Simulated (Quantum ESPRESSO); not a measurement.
# Carriers in CdPbS2 (invented, CuAu-ordered zincblende type), part 2 of 7

Wanted: the gap, valleys, effective masses and constant-relaxation-time transport of CdPbS2 (invented, CuAu-ordered zincblende type).

Quantum ESPRESSO 7.5; DFT PBEsol, scalar-relativistic, plane waves, GBRV ultrasoft pseudopotentials.

So far. Step 2 (A first look on a coarse mesh): The cell starts compressed (13.1 GPa), and the mesh shows no gap.

## (3) Relaxing the structure

Gaps and masses hang on the geometry, which is therefore relaxed at this level first.

Contents of relax.in:

```
&control
   calculation = 'vc-relax'
   prefix = 'x'
   outdir = './tmp'
   pseudo_dir = './pseudo'
   tprnfor = .true.
   tstress = .true.
   forc_conv_thr = 2.0d-05
   etot_conv_thr = 1.0d-07
   nstep = 40
/
&system
   ibrav = 0
   nat = 4
   ntyp = 3
   ecutwfc = 40.0
   ecutrho = 240.0
   occupations = 'smearing'
   smearing = 'mv'
   degauss = 0.02
/
&electrons
   conv_thr = 1.0d-11
   mixing_beta = 0.7
   electron_maxstep = 100
/
&ions
/
&cell
   press_conv_thr = 0.1
/
ATOMIC_SPECIES
 Cd    112.4140  Cd.upf
 Pb    207.2000  Pb.upf
 S      32.0600  S.upf
CELL_PARAMETERS angstrom
     4.131470000    0.000000000    0.000000000
     0.000000000    4.131470000    0.000000000
     0.000000000    0.000000000    5.842780000
ATOMIC_POSITIONS crystal
 Cd     0.000000000   0.000000000   0.000000000
 Pb     0.500000000   0.500000000   0.500000000
 S      0.000000000   0.500000000   0.250000000
 S      0.500000000   0.000000000   0.750000000
K_POINTS automatic
 10 10 6 0 0 0
```

On the command line:

```sh
$ OMP_NUM_THREADS=1 mpirun -n 4 pw.x -nk 4 -in relax.in > relax.out
```

The program printed:

```text
[banner, memory and clock lines left out]
Program PWSCF v.7.5

     Message from routine setup:
     using ibrav=0 with symmetry is DISCOURAGED, use correct ibrav instead

     G-vector sticks info

     bravais-lattice index     =            0
     lattice parameter (alat)  =       7.8073  a.u.
     unit-cell volume          =     673.0159 (a.u.)^3
     number of atoms/cell      =            4
     number of atomic types    =            3
     number of electrons       =        38.00
     number of Kohn-Sham states=           23
     kinetic-energy cutoff     =      40.0000  Ry
     charge density cutoff     =     240.0000  Ry
     scf convergence threshold =      1.0E-11
     mixing beta               =       0.7000
     number of iterations used =            8  plain     mixing
     energy convergence thresh.=      1.0E-07
     force convergence thresh. =      2.0E-05
     press convergence thresh. =      1.0E-01
     Exchange-correlation= SLA  PW   PSX  PSC
                           (   1   4  10   8   0   0   0)
     nstep                     =           40

     celldm(1)=   7.807347  celldm(2)=   0.000000  celldm(3)=   0.000000
     celldm(4)=   0.000000  celldm(5)=   0.000000  celldm(6)=   0.000000

     crystal axes: (cart. coord. in units of alat)
               a(1) = (   1.000000   0.000000   0.000000 )
               a(2) = (   0.000000   1.000000   0.000000 )
               a(3) = (   0.000000   0.000000   1.414213 )

     reciprocal axes: (cart. coord. in units 2 pi/alat)
               b(1) = (  1.000000  0.000000  0.000000 )
               b(2) = (  0.000000  1.000000  0.000000 )
               b(3) = (  0.000000  0.000000  0.707107 )

     PseudoPot. # 1 for Cd read from file:
     ./pseudo/Cd.upf
     Pseudo is Ultrasoft + core correction, Zval = 12.0
     Using radial grid of  889 points,  6 beta functions with:
                l(1) =   0
                l(2) =   0
                l(3) =   1
                l(4) =   1
                l(5) =   2
                l(6) =   2
     Q(r) pseudized with  6 coefficients,  rinner =    1.000   1.000   1.000
                                                       1.000   1.000

     PseudoPot. # 2 for Pb read from file:
     ./pseudo/Pb.upf
     Pseudo is Ultrasoft + core correction, Zval = 14.0
     Using radial grid of  899 points,  6 beta functions with:
                l(1) =   0
                l(2) =   0
                l(3) =   1
                l(4) =   1
                l(5) =   2
                l(6) =   2
     Q(r) pseudized with  6 coefficients,  rinner =    1.000   1.000   1.000
                                                       1.000   1.000

     PseudoPot. # 3 for S  read from file:
     ./pseudo/S.upf
     Pseudo is Ultrasoft + core correction, Zval =  6.0
     Using radial grid of  907 points,  6 beta functions with:
                l(1) =   0
                l(2) =   0
                l(3) =   1
                l(4) =   1
[...]
Q(r) pseudized with  8 coefficients,  rinner =    1.300   1.300   1.300
                                                       1.300   1.300

     atomic species   valence    mass     pseudopotential
     Cd               12.00   112.41400     Cd( 1.00)
     Pb               14.00   207.20000     Pb( 1.00)
     S                 6.00    32.06000     S ( 1.00)

      8 Sym. Ops. (no inversion) found

   Cartesian axes

     site n.     atom                  positions (alat units)
         1        Cd     tau(   1) = (   0.0000000   0.0000000   0.0000000  )
         2        Pb     tau(   2) = (   0.5000000   0.5000000   0.7071067  )
         3        S      tau(   3) = (   0.0000000   0.5000000   0.3535533  )
         4        S      tau(   4) = (   0.5000000   0.0000000   1.0606600  )

     number of k points=    84  Marzari-Vanderbilt smearing, width (Ry)=  0.0200
                       cart. coord. in units 2pi/alat
        k(    1) = (   0.0000000   0.0000000   0.0000000), wk =   0.0033333
        k(    2) = (   0.0000000   0.0000000   0.1178511), wk =   0.0066667
        k(    3) = (   0.0000000   0.0000000   0.2357023), wk =   0.0066667
        k(    4) = (   0.0000000   0.0000000  -0.3535534), wk =   0.0033333
        k(    5) = (   0.0000000   0.1000000   0.0000000), wk =   0.0133333
        k(    6) = (   0.0000000   0.1000000   0.1178511), wk =   0.0266667
        k(    7) = (   0.0000000   0.1000000   0.2357023), wk =   0.0266667
        k(    8) = (   0.0000000   0.1000000  -0.3535534), wk =   0.0133333
        k(    9) = (   0.0000000   0.2000000   0.0000000), wk =   0.0133333
        k(   10) = (   0.0000000   0.2000000   0.1178511), wk =   0.0266667
        k(   11) = (   0.0000000   0.2000000   0.2357023), wk =   0.0266667
        k(   12) = (   0.0000000   0.2000000  -0.3535534), wk =   0.0133333
        k(   13) = (   0.0000000   0.3000000   0.0000000), wk =   0.0133333
        k(   14) = (   0.0000000   0.3000000   0.1178511), wk =   0.0266667
        k(   15) = (   0.0000000   0.3000000   0.2357023), wk =   0.0266667
        k(   16) = (   0.0000000   0.3000000  -0.3535534), wk =   0.0133333
[...]
Dense  grid:    42367 G-vectors     FFT dimensions: (  40,  40,  60)

     Smooth grid:    23149 G-vectors     FFT dimensions: (  32,  32,  45)

     Check: negative core charge=   -0.000003

     Initial potential from superposition of free atoms

     starting charge      37.4978, renormalised to      38.0000

     negative rho (up, down):  3.596E-02 0.000E+00
     Starting wfcs are   26 randomized atomic wfcs

     per-process dynamical memory:    68.2 Mb

     Self-consistent Calculation

     iteration #  1     ecut=    40.00 Ry     beta= 0.70
     Davidson diagonalization with overlap
     ethr =  1.00E-02,  avg # of iterations =  3.2
     Minimization algorithm failed to find Fermi energy: reverting to bisection
     Possible cause: smearing is larger than the electronic band-gap.

     Threshold (ethr) on eigenvalues was too large:
     Diagonalizing with lowered threshold

     Davidson diagonalization with overlap
     ethr =  6.20E-04,  avg # of iterations =  1.3
     Minimization algorithm failed to find Fermi energy: reverting to bisection
     Possible cause: smearing is larger than the electronic band-gap.

     negative rho (up, down):  3.510E-02 0.000E+00

     total energy              =    -326.33053229 Ry
     estimated scf accuracy    <       0.23773432 Ry

     iteration #  2     ecut=    40.00 Ry     beta= 0.70
     Davidson diagonalization with overlap
     ethr =  6.26E-04,  avg # of iterations =  2.9

[...]
Davidson diagonalization with overlap
     ethr =  4.01E-11,  avg # of iterations =  3.1

     negative rho (up, down):  3.656E-02 0.000E+00

     WARNING: integrated charge=    38.00026070, expected=    38.00000000

     total energy              =    -326.51647342 Ry
     estimated scf accuracy    <          8.1E-10 Ry

     iteration # 11     ecut=    40.00 Ry     beta= 0.70
     Davidson diagonalization with overlap
     ethr =  2.14E-12,  avg # of iterations = 10.9

     negative rho (up, down):  3.656E-02 0.000E+00

     WARNING: integrated charge=    38.00026074, expected=    38.00000000

     total energy              =    -326.51647341 Ry
     estimated scf accuracy    <          4.5E-10 Ry

     iteration # 12     ecut=    40.00 Ry     beta= 0.70
     Davidson diagonalization with overlap
     ethr =  1.20E-12,  avg # of iterations =  2.4

     negative rho (up, down):  3.656E-02 0.000E+00

     WARNING: integrated charge=    38.00026074, expected=    38.00000000

     total energy              =    -326.51647343 Ry
     estimated scf accuracy    <          1.9E-11 Ry

     iteration # 13     ecut=    40.00 Ry     beta= 0.70
     Davidson diagonalization with overlap
     ethr =  1.00E-13,  avg # of iterations =  9.7

     negative rho (up, down):  3.656E-02 0.000E+00

     WARNING: integrated charge=    38.00026073, expected=    38.00000000

     total energy              =    -326.51647343 Ry
     estimated scf accuracy    <          2.1E-12 Ry

     iteration # 14     ecut=    40.00 Ry     beta= 0.70
     Davidson diagonalization with overlap
     ethr =  1.00E-13,  avg # of iterations =  1.0

     negative rho (up, down):  3.656E-02 0.000E+00

     WARNING: integrated charge=    38.00026072, expected=    38.00000000

     total energy              =    -326.51647343 Ry
     estimated scf accuracy    <          1.6E-13 Ry

     iteration # 15     ecut=    40.00 Ry     beta= 0.70
     Davidson diagonalization with overlap
     ethr =  1.00E-13,  avg # of iterations =  1.0

     negative rho (up, down):  3.656E-02 0.000E+00

     End of self-consistent calculation

[...]
k =-0.0000-0.4793 0.0000 (  3372 PWs)   bands (ev):

[...]
k =-0.0000-0.4793 0.1090 (  3378 PWs)   bands (ev):

[...]
k =-0.0000-0.4793 0.2181 (  3390 PWs)   bands (ev):

[...]
k =-0.0000-0.4793-0.3271 (  3372 PWs)   bands (ev):

[...]
k = 0.0959 0.2876-0.3271 (  3380 PWs)   bands (ev):

[...]
k = 0.0959 0.3835-0.3271 (  3372 PWs)   bands (ev):

[...]
k = 0.0959-0.4793-0.3271 (  3380 PWs)   bands (ev):

[...]
k = 0.1917 0.1917-0.3271 (  3388 PWs)   bands (ev):

[...]
k = 0.1917 0.2876-0.3271 (  3388 PWs)   bands (ev):

[...]
k = 0.1917 0.3835-0.3271 (  3374 PWs)   bands (ev):

[...]
k = 0.1917-0.4793 0.1090 (  3376 PWs)   bands (ev):

[...]
k = 0.1917-0.4793 0.2181 (  3386 PWs)   bands (ev):

[...]
k = 0.1917-0.4793-0.3271 (  3400 PWs)   bands (ev):

[...]
k = 0.2876 0.2876 0.1090 (  3379 PWs)   bands (ev):

[...]
k = 0.2876 0.2876 0.2181 (  3386 PWs)   bands (ev):

[...]
k = 0.2876 0.2876-0.3271 (  3392 PWs)   bands (ev):

[...]
k = 0.2876 0.3835 0.0000 (  3375 PWs)   bands (ev):

[...]
k = 0.2876 0.3835 0.1090 (  3380 PWs)   bands (ev):

[...]
k = 0.2876 0.3835 0.2181 (  3396 PWs)   bands (ev):

[...]
k = 0.2876 0.3835-0.3271 (  3390 PWs)   bands (ev):

[...]
k = 0.2876-0.4793 0.0000 (  3368 PWs)   bands (ev):

[...]
k = 0.2876-0.4793 0.1090 (  3380 PWs)   bands (ev):

[...]
k = 0.2876-0.4793 0.2181 (  3400 PWs)   bands (ev):

[...]
k = 0.2876-0.4793-0.3271 (  3384 PWs)   bands (ev):

[...]
k = 0.3835 0.3835 0.0000 (  3388 PWs)   bands (ev):

[...]
k = 0.3835 0.3835 0.1090 (  3382 PWs)   bands (ev):

[...]
k = 0.3835 0.3835 0.2181 (  3396 PWs)   bands (ev):

[...]
k = 0.3835 0.3835-0.3271 (  3390 PWs)   bands (ev):

[...]
k = 0.3835-0.4793 0.0000 (  3382 PWs)   bands (ev):

[...]
2.8111   3.1882   5.1999   7.1030   7.1240   9.2247  11.2008

          k = 0.3835-0.4793 0.1090 (  3384 PWs)   bands (ev):

[...]
2.8286   3.2009   5.3182   7.3175   7.3829   9.4327  11.0871

          k = 0.3835-0.4793 0.2181 (  3396 PWs)   bands (ev):

[...]
2.7644   3.1666   5.5882   7.8684   7.9685   9.9098  10.8309

          k = 0.3835-0.4793-0.3271 (  3384 PWs)   bands (ev):

[...]
2.7162   3.1342   5.7378   8.2778   8.3409  10.1189  10.5462

          k =-0.4793-0.4793 0.0000 (  3384 PWs)   bands (ev):

   -10.8347 -10.8347 -10.8194 -10.7969 -10.7329  -6.2927  -6.2927  -2.6169
    -2.4054  -2.2254  -2.0458  -2.0458  -2.0015   0.8039   2.6751   2.7813
     2.7813   3.1948   5.1085   6.9770   6.9770   9.1168  11.4196

          k =-0.4793-0.4793 0.1090 (  3408 PWs)   bands (ev):

   -10.8349 -10.8349 -10.8194 -10.7969 -10.7328  -6.2920  -6.2920  -2.5779
    -2.4057  -2.2244  -2.0444  -2.0390  -2.0390   0.8253   2.5875   2.7025
     2.7025   3.1267   5.2890   7.2431   7.2431   9.3285  11.2715

          k =-0.4793-0.4793 0.2181 (  3372 PWs)   bands (ev):

   -10.8352 -10.8352 -10.8193 -10.7969 -10.7325  -6.2906  -6.2906  -2.4697
    -2.4060  -2.2222  -2.1602  -2.0248  -2.0248   0.8709   2.4375   2.5578
     2.5578   2.9922   5.6409   7.8881   7.8881   9.8565  10.9657

          k =-0.4793-0.4793-0.3271 (  3384 PWs)   bands (ev):

   -10.8354 -10.8354 -10.8193 -10.7969 -10.7324  -6.2899  -6.2899  -2.4062
    -2.3316  -2.3023  -2.2212  -2.0178  -2.0178   0.8954   2.3717   2.4907
     2.4907   2.9254   5.8174   8.3486   8.3486  10.2624  10.5882

     the Fermi energy is     6.5164 ev

     WARNING: integrated charge=    38.00026072, expected=    38.00000000

!    total energy              =    -326.51647343 Ry
     estimated scf accuracy    <          6.8E-15 Ry
     smearing contrib. (-TS)   =       0.00000397 Ry
     internal energy E=F+TS    =    -326.51647740 Ry

     The total energy is F=E-TS. E is the sum of the following terms:
     one-electron contribution =     -97.45598538 Ry
     hartree contribution      =      72.99663436 Ry
     xc contribution           =    -118.75654310 Ry
     ewald contribution        =    -183.30058328 Ry

     convergence has been achieved in  15 iterations

     negative rho (up, down):  3.656E-02 0.000E+00

     Forces acting on atoms (cartesian axes, Ry/au):

     atom    1 type  1   force =     0.00000000    0.00000000    0.00000000
     atom    2 type  2   force =     0.00000000    0.00000000    0.00000000
     atom    3 type  3   force =     0.00000000    0.00000000   -0.00002043
     atom    4 type  3   force =     0.00000000    0.00000000    0.00002043

     Total force =     0.000029     Total SCF correction =     0.000000

     Computing stress (Cartesian axis) and pressure

     negative rho (up, down):  3.656E-02 0.000E+00
          total   stress  (Ry/bohr**3)                   (kbar)     P=        1.67
   0.00001060   0.00000000   0.00000000            1.56        0.00        0.00
   0.00000000   0.00001060   0.00000000            0.00        1.56        0.00
   0.00000000   0.00000000   0.00001287            0.00        0.00        1.89

     XML data file, charge density, pseudopotentials, collected wavefunctions
```

The job ended after 9.4 min (4 MPI ranks of Arm Neoverse V1, shared host; peak memory 0.15 GiB).

Relaxation path:

| step | energy less that of the first step (eV) | largest force (eV/Å) | volume (Å³) |
| --- | --- | --- | --- |
| 1 | 0.0000 | 2.4616 | 99.73 |
| 2 | -0.6329 | 1.6569 | 106.59 |
| 3 | -1.0014 | 0.8455 | 114.22 |
| 4 | -1.0944 | 0.3516 | 118.64 |
| 5 | -1.1046 | 0.1947 | 119.25 |
| 6 | -1.1115 | 0.0543 | 118.98 |
| 7 | -1.1150 | 0.0256 | 118.07 |
| 8 | -1.1158 | 0.0247 | 117.44 |
| 9 | -1.1159 | 0.0102 | 117.27 |
| 10 | -1.1160 | 0.0020 | 117.18 |
| 11 | -1.1161 | 0.0078 | 117.14 |
| 12 | -1.1163 | 0.0124 | 117.12 |
| 13 | -1.1166 | 0.0159 | 117.10 |
| 14 | -1.1169 | 0.0181 | 117.10 |
| 15 | -1.1173 | 0.0179 | 117.12 |
| 16 | -1.1176 | 0.0123 | 117.18 |
| 17 | -1.1177 | 0.0063 | 117.22 |
| 18 | -1.1177 | 0.0023 | 117.25 |
| 19 | -1.1177 | 0.0000 | 117.27 |
| 20 | -1.1177 | 0.0000 | 117.27 |
| 21 | -1.1401 | 0.0005 | 117.27 |

```csv
"conventional cell, symmetrised",before,after,change
a (Å),4.131,4.309,+4.3 %
b (Å),4.131,4.309,+4.3 %
c (Å),5.843,6.315,+8.1 %
volume (Å³/atom),24.93,29.32,+17.6 %
```

The atoms that moved most (Å, as changes of fractional coordinates times the final cell):

| atom | dx | dy | dz | length |
| --- | --- | --- | --- | --- |
| S3 | 0.000 | 0.000 | -0.225 | 0.225 |
| S4 | 0.000 | 0.000 | 0.225 | 0.225 |

The relaxed structure:

```cif
data_structure
_symmetry_space_group_name_H-M 'P 1'
_symmetry_Int_Tables_number 1
_cell_length_a 4.3095
_cell_length_b 4.3095
_cell_length_c 6.3146
_cell_angle_alpha 90.000
_cell_angle_beta 90.000
_cell_angle_gamma 90.000
_cell_volume 117.27
loop_
_atom_site_label
_atom_site_type_symbol
_atom_site_fract_x
_atom_site_fract_y
_atom_site_fract_z
_atom_site_occupancy
Cd1 Cd 0.00000 0.00000 0.00000 1
Pb2 Pb 0.50000 0.50000 0.50000 1
S3 S 0.00000 0.50000 0.21441 1
S4 S 0.50000 0.00000 0.78559 1
```

This step gave:

| Item | Value |
| --- | --- |
| free energy | -4442.4829 eV |
| energy per atom | -1110.6207 eV |
| volume per atom | 29.32 Å³ |
| pressure | 0.167 GPa |
| gap on the ground-state mesh | 1.034 eV |

The relaxation ends with a largest force of 5.3e-4 eV/Å.

(Continued in part 3 of 7.)

[Launcher and loader lines and one remark on files are left out of these logs.]

[Logs are printed without paths, hosts, clocks, repeated set-up lines and the standing remarks that a program may print on its own settings, such as how far it seeks lower states.]

[Hosts, paths, dates, database ids (printed as entryN), source tags and the programs' standing remarks are cut or masked in the printed files.]
